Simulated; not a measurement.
# Simulated STM of Ag(100)-(2x1)-Bi surface alloy, part 2 of 3

Wanted: filled- and empty-state images of Ag(100)-(2x1)-Bi surface alloy.

Plane-wave DFT, LDA, built-in PAW (the session's first sound run).

So far, work function, upper face (eV): step 2 (relaxation) 4.16.

## (3) Images and spectra

This step: plane-wave DFT, LDA, built-in PAW; Tersoff-Hamann images.

In the Tersoff-Hamann model the current follows the density of the states between the Fermi level and the bias, at the tip's place. That density is a faint tail, so the mesh is dense, empty bands are added and converged tightly, and narrow windows give the spectrum.

Contents of input.yaml:

```yaml
crystal:
  lattice:
    - [5.7841334701, 0.0, 0.0]
    - [0.0, 2.8920667351, 0.0]
    - [0.0, 0.0, 23.483]
  atoms:
    - { symbol: Ag, position: [0.25, 0.5, 0.3619639739] }
    - { symbol: Ag, position: [0.75, 0.5, 0.3619639739] }
    - { symbol: Ag, position: [0.0, 0.0, 0.4490482477] }
    - { symbol: Ag, position: [0.5, 0.0, 0.4490482477] }
    - { symbol: Ag, position: [0.2548824825, 0.5, 0.5315655603] }
    - { symbol: Ag, position: [0.7451175175, 0.5, 0.5315655603] }
    - { symbol: Ag, position: [0.0, 0.0, 0.6114001704] }
    - { symbol: Bi, position: [0.5, 0.0, 0.6312416955] }
kpoints:
  mp_grid: { grid: [10, 20, 1] }
hamiltonian:
  xc: lda
scf:
  occupations: { method: fermi_dirac, width: 0.05 }
  convergence: { dr2_threshold: 1.0e-09 }
  n_extra_bands: 18
efield:
  axis: 3
  dipole_correction: true
  ramp_position: 0.97
  ramp_width: 0.06
output:
  band_densities:
    - { e_range: [-0.3, 0] }
    - { e_range: [-1.0, 0] }
    - { e_range: [-2.0, 0] }
    - { e_range: [0, 0.3] }
    - { e_range: [0, 1.0] }
    - { e_range: [0, 2.0] }
    - { e_range: [-2.0, -1.8] }
    - { e_range: [-1.8, -1.6] }
    - { e_range: [-1.6, -1.4] }
    - { e_range: [-1.4, -1.2] }
    - { e_range: [-1.2, -1.0] }
    - { e_range: [-1.0, -0.8] }
    - { e_range: [-0.8, -0.6] }
    - { e_range: [-0.6, -0.4] }
    - { e_range: [-0.4, -0.2] }
    - { e_range: [-0.2, 0.0] }
    - { e_range: [0.0, 0.2] }
    - { e_range: [0.2, 0.4] }
    - { e_range: [0.4, 0.6] }
    - { e_range: [0.6, 0.8] }
    - { e_range: [0.8, 1.0] }
    - { e_range: [1.0, 1.2] }
    - { e_range: [1.2, 1.4] }
    - { e_range: [1.4, 1.6] }
    - { e_range: [1.6, 1.8] }
    - { e_range: [1.8, 2.0] }
  band_residual_tolerance: 0.0001
  dos: { projected: true, e_range: [-5, 4] }
  write_potential: true
  write_density: true
  volumetric_format: npy
```

The run is started by

```console
$ dft run input.yaml --threads 4 --pin off --max-ram 6144MiB --backend cpu --events-out ev --progress --plain --runs-dir out
```

Numbers of over 12 decimals in the logs are rounded to 6 here.

The program printed:

```text
[...]
Crystal: 8 atoms, lattice volume = 392.826 Å³
Basis set: ecut = 420 eV, 7669 PW (Γ)
Bands: 92, of which v1, the nominal top of the filled ones, is band 74 counted from 1 (73 counted from 0)
Symmetry: 4 space group operations
[...]
k-points: 66 of 200
[...]
SCF iter   1: F=—  HF=-64290.531001 eV  |F-HF|=—  |Δ(HF+E_count)|=         —  Δρ=7.03e-3  dr2=1.82e-1  ethr=1.77e-3  p=0.018 e·Å  D=8.22e-3 V/Å  ΔV_dip=-0.19 eV  dr2_dipole=1.18e-4  V_vac-E_F(+/−)=4.33/4.52 eV  ⟨swp⟩=7.8  Hψ=26325  notcnv=0  defer=346
[...]
SCF iter  10: F=-64290.492244 eV  HF=-64290.492244 eV  |F-HF|=3.49e-10  |Δ(HF+E_count)|=   2.89e-9  Δρ=2.93e-7  dr2=4.78e-10  ethr=1.00e-12  p=0.041 e·Å  D=1.89e-2 V/Å  ΔV_dip=-0.44 eV  dr2_dipole=1.32e-12  V_vac-E_F(+/−)=4.17/4.61 eV  ⟨swp⟩=20.0  Hψ=28961  notcnv=0
SCF 1 converged in 10 iterations: F = -64290.492244 eV  dr2 = 4.78e-10
[...]
SCF converged after 10 iterations
Free energy (F): -64290.492244 eV
[...]
Internal energy: -64290.477144 eV  (E = F + TS)
E sigma→0 (E₀):  -64290.484694 eV
Entropy (-TS):   -0.015100 eV (-1.887 meV/atom)
Fermi energy:    3.394944 eV
Dipole field:    D = 0.018925 V/Å  (p = 0.041084 e·Å, saw-weighted, corrected)
Work function:   Φ+ = 4.1673 eV   Φ− = 4.6117 eV
[...]
--- Band table (eV; the first three rows and the last of 66) ---
  k-point 0: bands = [... 70 lower, 0.4585, 0.8335, 1.1681, 1.3855, 2.8096, 3.4186, 3.8763, 4.0631, ... 14 higher]
  k-point 1: bands = [... 70 lower, 0.4530, 0.9024, 1.2872, 1.4628, 2.8863, 3.4877, 3.9633, 4.1535, ... 14 higher]
  k-point 2: bands = [... 70 lower, 0.4748, 1.0675, 1.5589, 1.6530, 3.1023, 3.6758, 4.2107, 4.4156, ... 14 higher]
  k-point 65: bands = [... 70 lower, 3.1654, 3.5359, 3.6030, 4.0680, 4.6307, 4.6513, 4.9963, 5.8817, ... 14 higher]
--- Band densities, each state counted as filled ---
  window                                       electrons  max residual (eV)  cut levels
  e_range: [-0.3, 0]                            0.500000             4.2e-6           0
  e_range: [-1, 0]                              2.410000             4.2e-6           0
  e_range: [-2, 0]                              4.850000             4.2e-6           0
  e_range: [0, 0.3]                             0.820000             3.3e-5           0
  e_range: [0, 1]                               2.880000             4.6e-5           0
  e_range: [0, 2]                               5.310000             4.6e-5           0
  e_range: [-2, -1.8]                           0.390000             1.9e-6           0
  e_range: [-1.8, -1.6]                         0.580000             2.1e-6           0
  e_range: [-1.6, -1.4]                         0.480000             1.9e-6           0
  e_range: [-1.4, -1.2]                         0.440000             1.5e-6           0
  e_range: [-1.2, -1]                           0.550000             1.9e-6           0
  e_range: [-1, -0.8]                           0.450000             2.9e-6           0
  e_range: [-0.8, -0.6]                         0.600000             1.6e-6           0
  e_range: [-0.6, -0.4]                         0.580000             1.8e-6           0
  e_range: [-0.4, -0.2]                         0.530000             1.7e-6           0
  e_range: [-0.2, 0]                            0.250000             4.2e-6           0
  e_range: [0, 0.2]                             0.570000             2.6e-5           0
  e_range: [0.2, 0.4]                           0.390000             4.6e-5           0
  e_range: [0.4, 0.6]                           0.410000             3.2e-5           0
  e_range: [0.6, 0.8]                           0.730000             2.7e-5           0
  e_range: [0.8, 1]                             0.780000             3.0e-5           0
  e_range: [1, 1.2]                             0.600000             2.8e-5           0
  e_range: [1.2, 1.4]                           0.410000             2.3e-5           0
  e_range: [1.4, 1.6]                           0.340000             3.0e-5           0
  e_range: [1.6, 1.8]                           0.590000             3.0e-5           0
  e_range: [1.8, 2]                             0.490000             3.5e-5           0
```

Wall time 78 s (4 threads of Intel Xeon Platinum 8259CL at 2.50GHz (Skylake/Cascade Lake), shared host); peak memory 2.7 GiB.

Reading the cycles: dr2 is the Hartree energy of the density residual (eV), the measure of convergence; HF is the Harris–Foulkes estimate of the energy, which meets the free energy F at convergence.

This step gave:

```
energy at zero smearing   : -64290.4847 eV
work function, upper face : 4.167 eV
work function, lower face : 4.612 eV
decay constant at -0.3 V  : 1.181 Å⁻¹
decay constant at -1 V    : 1.204 Å⁻¹
decay constant at -2 V    : 1.234 Å⁻¹
decay constant at +0.3 V  : 1.099 Å⁻¹
decay constant at +1 V    : 1.021 Å⁻¹
decay constant at +2 V    : 0.9346 Å⁻¹
```

Tip height over the top atom over a1 and a2. Constant current at the density 4.871e-05 e/Å^3, sample bias +0.3 V.

Values in Å, 12 rows by 16 columns, each cell a mean:
```
3.37 3.38 3.41 3.45 3.51 3.57 3.62 3.65 3.66 3.65 3.61 3.56 3.49 3.44 3.40 3.38
3.37 3.38 3.40 3.44 3.50 3.56 3.61 3.64 3.65 3.64 3.60 3.55 3.49 3.43 3.40 3.37
3.36 3.37 3.39 3.43 3.49 3.54 3.59 3.62 3.63 3.62 3.58 3.54 3.47 3.42 3.39 3.37
3.35 3.36 3.38 3.41 3.47 3.52 3.57 3.60 3.61 3.59 3.56 3.51 3.45 3.41 3.37 3.35
3.34 3.35 3.37 3.40 3.46 3.51 3.55 3.58 3.59 3.58 3.54 3.50 3.44 3.40 3.36 3.35
3.34 3.35 3.36 3.40 3.45 3.50 3.54 3.57 3.58 3.57 3.54 3.49 3.43 3.39 3.36 3.34
3.34 3.35 3.37 3.40 3.45 3.50 3.55 3.58 3.59 3.57 3.54 3.50 3.44 3.39 3.36 3.35
3.35 3.35 3.37 3.41 3.47 3.52 3.56 3.59 3.60 3.59 3.55 3.51 3.45 3.40 3.37 3.35
3.35 3.36 3.39 3.42 3.48 3.54 3.58 3.61 3.62 3.61 3.57 3.53 3.46 3.42 3.38 3.36
3.36 3.37 3.40 3.44 3.50 3.56 3.60 3.63 3.65 3.63 3.60 3.55 3.48 3.43 3.39 3.37
3.37 3.38 3.41 3.45 3.51 3.57 3.62 3.65 3.66 3.65 3.61 3.56 3.49 3.44 3.40 3.38
3.37 3.38 3.41 3.45 3.52 3.58 3.62 3.66 3.67 3.65 3.62 3.57 3.50 3.44 3.40 3.38
```
Columns: a1 from 0 to 0.95; rows upwards: a2 from 0 to 0.95.

Tip height over the top atom over a1 and a2. Constant current at the density 5.948e-04 e/Å^3, sample bias +2 V.

Ten even steps from '_' (3.41 Å) to '@' (3.62 Å):
```
......::--==++##%%@@@@@@%%##++==--::....
......::::==++##%%@@@@@@%%##++==::::....
........::--++**%%@@@@@@%%**++--::......
____....::--++**##%%@@%%##**++--::....__
______..::--==**##%%%%%%##**==--::..____
______....::==++####%%####++==::....____
________..::--++**######**++--::..______
________..::--++**######**++--::..______
________..::--==****##****==--::..______
________..::--==++**##**++==--::..______
________..::--==****##****==--::..______
________..::--++**######**++--::..______
________..::--++**######**++--::..______
______....::==++####%%####++==::....____
______..::--==**##%%%%%%##**==--::..____
____....::--++**##%%@@%%##**++--::....__
........::--++**%%@@@@@@%%**++--::......
......::::==++##%%@@@@@@%%##++==::::....
......::--==++##%%@@@@@@%%##++==--::....
......::--==++##%%@@@@@@%%##++==--::....
```
Columns: a1 from 0 to 0.95; rows upwards: a2 from 0 to 0.95.

Tip height over the top atom over a1 and a2. Constant current at the density 1.849e-05 e/Å^3, sample bias -0.3 V.

Values in Å, 12 rows by 16 columns, each cell a mean:
```
3.22 3.25 3.33 3.43 3.54 3.63 3.69 3.73 3.74 3.72 3.68 3.61 3.51 3.41 3.32 3.24
3.19 3.23 3.31 3.41 3.53 3.61 3.67 3.71 3.73 3.71 3.66 3.60 3.50 3.39 3.30 3.22
3.16 3.20 3.28 3.38 3.50 3.59 3.65 3.69 3.71 3.69 3.64 3.58 3.47 3.36 3.26 3.19
3.11 3.15 3.23 3.34 3.47 3.56 3.63 3.67 3.68 3.66 3.62 3.54 3.43 3.32 3.22 3.14
3.07 3.11 3.20 3.31 3.44 3.53 3.61 3.65 3.66 3.64 3.60 3.52 3.40 3.29 3.18 3.10
3.05 3.09 3.18 3.29 3.43 3.52 3.59 3.64 3.65 3.63 3.58 3.51 3.39 3.27 3.16 3.08
3.06 3.10 3.19 3.30 3.43 3.53 3.60 3.64 3.66 3.64 3.59 3.51 3.40 3.28 3.17 3.09
3.09 3.13 3.22 3.33 3.46 3.55 3.62 3.66 3.67 3.65 3.61 3.53 3.42 3.31 3.20 3.12
3.14 3.18 3.26 3.36 3.49 3.57 3.64 3.68 3.70 3.68 3.63 3.56 3.45 3.35 3.24 3.16
3.18 3.22 3.30 3.40 3.52 3.60 3.67 3.71 3.72 3.70 3.66 3.59 3.49 3.38 3.28 3.21
3.21 3.25 3.33 3.42 3.54 3.62 3.68 3.72 3.73 3.72 3.67 3.61 3.51 3.41 3.31 3.24
3.22 3.26 3.34 3.44 3.55 3.63 3.69 3.73 3.74 3.72 3.68 3.62 3.52 3.42 3.32 3.25
```
Columns: a1 from 0 to 0.95; rows upwards: a2 from 0 to 0.95.

Tip height over the top atom over a1 and a2. Constant current at the density 1.329e-04 e/Å^3, sample bias -2 V.

Ten even steps from '0' (3.12 Å) to '9' (3.73 Å):
```
11234678999998764321
11234678999998764321
11234578999998754321
01124578999998754211
00124568899988654210
00123567899987653210
00123567899987653210
00123567889887653210
00123567889887653210
00023567889887653200
00123567889887653210
00123567889887653210
00123567899987653210
00123567899987653210
00124568899988654210
01124578999998754211
11234578999998754321
11234678999998764321
11234678999998764321
11234678999998764321
```
Columns: a1 from 0 to 0.95; rows upwards: a2 from 0 to 0.95.

Density over a1 and a2. Constant height 3.5 Å over the top atom, sample bias -2 V.

Ten even steps from '_' (0.57 × 1e-4 e/Å³) to '@' (2.44 × 1e-4 e/Å³):
```
______..::--++##%%@@@@@@%%##++--::..____
______..::--++##%%@@@@@@%%##++--::..____
______..::--++**%%@@@@@@%%**++--::..____
______..::--++**##%%@@%%##**++--::..____
______..::--==**##%%%%%%##**==--::..____
______..::--==**##%%%%%%##**==--::..____
______..::--==++##%%%%%%##++==--::..____
______....--==++**##%%##**++==--....____
______....::==++**######**++==::....____
______....::==++**######**++==::....____
______....::==++**######**++==::....____
______....--==++**##%%##**++==--....____
______..::--==++##%%%%%%##++==--::..____
______..::--==**##%%%%%%##**==--::..____
______..::--==**##%%%%%%##**==--::..____
______..::--++**##%%@@%%##**++--::..____
______..::--++**%%@@@@@@%%**++--::..____
______..::--++##%%@@@@@@%%##++--::..____
______..::--++##%%@@@@@@%%##++--::..____
______..::--++##%%@@@@@@%%##++--::..____
```
Columns: a1 from 0 to 0.95; rows upwards: a2 from 0 to 0.95.

Table of local density of states 4 A over the top atom by energy, zero at the Fermi level; values in e/(Å³ eV):

```csv
energy (eV),mean over the cell,over Bi (atom 8),over Ag (atom 7)
-1.90,9.4e-6,1.5e-5,5.6e-6
-1.70,1.5e-5,2.3e-5,8.8e-6
-1.50,1.8e-5,3.2e-5,8.7e-6
-1.30,7.1e-6,1.2e-5,4.4e-6
-1.10,2.1e-5,3.8e-5,9.3e-6
-0.90,3.2e-5,5.1e-5,1.8e-5
-0.70,3.1e-5,5.5e-5,1.5e-5
-0.50,1.1e-5,1.6e-5,7.9e-6
-0.30,3.1e-5,5.6e-5,1.6e-5
-0.10,1.9e-5,3.2e-5,9.0e-6
0.10,6.5e-5,8.5e-5,5.5e-5
0.30,5.0e-5,6.1e-5,4.6e-5
0.50,5.0e-5,6.3e-5,4.6e-5
0.70,1.2e-4,1.6e-4,8.3e-5
0.90,1.5e-4,1.7e-4,1.3e-4
1.10,1.2e-4,1.3e-4,1.2e-4
1.30,6.2e-5,7.7e-5,5.9e-5
1.50,1.2e-4,1.3e-4,1.1e-4
1.70,2.2e-4,2.5e-4,2.1e-4
1.90,2.2e-4,2.7e-4,1.8e-4
```

States from -1 to 0 eV. The planar mean of the window's density by height over the top atom:

```csv
height over the top atom (Å),planar mean of the window's density (e/Å³)
1.50,0.00675
1.75,0.00419
2.00,0.00251
2.25,0.00146
2.50,8.4e-4
2.75,4.8e-4
3.00,2.7e-4
3.25,1.5e-4
3.50,8.2e-5
3.75,4.5e-5
4.00,2.5e-5
4.25,1.4e-5
4.50,7.4e-6
4.75,4.0e-6
5.00,2.2e-6
5.25,1.2e-6
5.50,6.4e-7
5.75,3.5e-7
6.00,1.9e-7
6.25,1.0e-7
6.50,5.5e-8
6.75,3.0e-8
7.00,1.6e-8
```

Projected DOS per atom over height of the atomic layer and energy from the Fermi level. Layers: Ag2 Ag2 Ag2 Ag Bi from below.

Ten even steps from '_' (0.10 states/eV) to '@' (4.66 states/eV), each cell a mean:
```
__________
__________
__________
__________
__________
__________
__________
________..
__________
__________
________..
________..
________..
________..
__________
__________
::....__..
@@%%==--__
@@++++**__
@@==++##__
##++++@@__
++******__
```
Columns: height of the atomic layer (Å) from 8.5 to 14.8 (not evenly spaced); rows upwards: energy from the Fermi level (eV) from -4.97 to 3.92.

Band density in the ca plane at fractional y = 0.000, with atoms of Ag and Bi within 0.2 Å of it.

Values in units of 1e-2 Å⁻³, 8 rows by 16 columns, each cell a mean:
```
0.0 0.1 0.2 0.5 0.6 0.2 0.2 1.0 0.7 0.2 0.0 0.0 0.0 0.0 0.0 0.0
0.1 0.2 0.2 0.3 0.3 0.3 0.3 0.7 0.9 0.4 0.1 0.0 0.0 0.0 0.0 0.0
0.1 0.2 0.2 0.2 0.3 0.3 0.3 1.1 1.5 0.7 0.1 0.0 0.0 0.0 0.0 0.0
0.1 0.2 0.1 0.5 0.8 0.3 0.2 0.7 0.6 0.6 0.1 0.0 0.0 0.0 0.0 0.0
0.1 0.2 0.2 0.4 0.6 0.3 0.3 0.8 0.7 0.7 0.1 0.0 0.0 0.0 0.0 0.0
0.1 0.2 0.2 0.2 0.3 0.4 0.3 1.1 1.6 0.6 0.1 0.0 0.0 0.0 0.0 0.0
0.1 0.2 0.2 0.3 0.2 0.3 0.3 0.6 0.7 0.3 0.0 0.0 0.0 0.0 0.0 0.0
0.0 0.1 0.1 0.5 0.9 0.1 0.2 1.1 0.8 0.2 0.0 0.0 0.0 0.0 0.0 0.0
```
Columns run along c (16.0 Å, from fractional 0.28 to 0.96 of the cell), rows up along a (5.8 Å). Atoms in or near the plane, at fractional coordinates: Ag at (0.45, 0.00), Ag at (0.45, 0.50), Ag at (0.61, 0.00), Bi at (0.63, 0.50).

Band density in the ca plane at fractional y = 0.000, with atoms of Ag and Bi within 0.2 Å of it.

Ten steps, logarithmic in the rise over the least value, from '0' (0.00 Å⁻³) to '9' (0.11 Å⁻³), each cell a mean:
```
12334444468985444444799654321000000000000000
12344544456665555445677554321100000000000000
23455554455455555555666665432100000000000000
23455554445555555555677776542100000000000000
23455554444455555456778877643210000000000000
23455554456665554456776677654210000000000000
23445554468976654457766667764210000000000000
23445544479986654457757767764210000000000000
23455554467776554456766667754210000000000000
23455554455555555456777777653210000000000000
23455554445555555555677776543110000000000000
23455554445555555555666665432100000000000000
23445554455455555555666555431100000000000000
12344444467775544445798654321000000000000000
12334444469985444444799554321000000000000000
```
Columns run along c (16.0 Å, from fractional 0.28 to 0.96 of the cell), rows up along a (5.8 Å). Atoms in or near the plane, at fractional coordinates: Ag at (0.45, 0.00), Ag at (0.45, 0.50), Ag at (0.61, 0.00), Bi at (0.63, 0.50).

Band density in the ca plane at fractional y = 0.000, with atoms of Ag and Bi within 0.2 Å of it.

Values in Å⁻³, 8 rows by 16 columns, each cell a mean:
```
0.01 0.02 0.02 0.05 0.08 0.02 0.02 0.10 0.07 0.01 0.00 0.00 0.00 0.00 0.00 0.00
0.01 0.02 0.02 0.02 0.02 0.02 0.02 0.03 0.04 0.02 0.00 0.00 0.00 0.00 0.00 0.00
0.01 0.02 0.02 0.02 0.03 0.02 0.02 0.06 0.07 0.04 0.01 0.00 0.00 0.00 0.00 0.00
0.01 0.02 0.02 0.08 0.12 0.02 0.03 0.05 0.04 0.06 0.01 0.00 0.00 0.00 0.00 0.00
0.01 0.02 0.02 0.06 0.09 0.02 0.02 0.06 0.04 0.06 0.01 0.00 0.00 0.00 0.00 0.00
0.01 0.02 0.02 0.02 0.02 0.02 0.02 0.05 0.07 0.04 0.01 0.00 0.00 0.00 0.00 0.00
0.01 0.02 0.02 0.02 0.03 0.02 0.02 0.04 0.04 0.02 0.00 0.00 0.00 0.00 0.00 0.00
0.01 0.02 0.02 0.07 0.11 0.02 0.02 0.12 0.09 0.02 0.00 0.00 0.00 0.00 0.00 0.00
```
Columns run along c (16.0 Å, from fractional 0.28 to 0.96 of the cell), rows up along a (5.8 Å). Atoms in or near the plane, at fractional coordinates: Ag at (0.45, 0.00), Ag at (0.45, 0.50), Ag at (0.61, 0.00), Bi at (0.63, 0.50).

By hand: a state at energy E under a flat barrier decays with κ = 0.512 √(barrier in eV) Å⁻¹. For the window at +0.3 V the mean barrier is 4.17 − (+0.15) = 4.02 eV, so κ = 1.03 Å⁻¹ for states at the zone centre; the fit gives 1.10 Å⁻¹. It is larger, as for states with momentum along the surface, which decay faster.

Over the biases and setpoints the corrugation runs from 0.21 to 0.70 Å.

[end of part 2 of 3]

[Logs are printed without paths, hosts, clocks, repeated set-up lines and the standing remarks that a program may print on its own settings, such as how far it seeks lower states.]

[Hosts, paths, dates, database ids (printed as entryN), source tags and the programs' standing remarks are cut or masked in the printed files.]
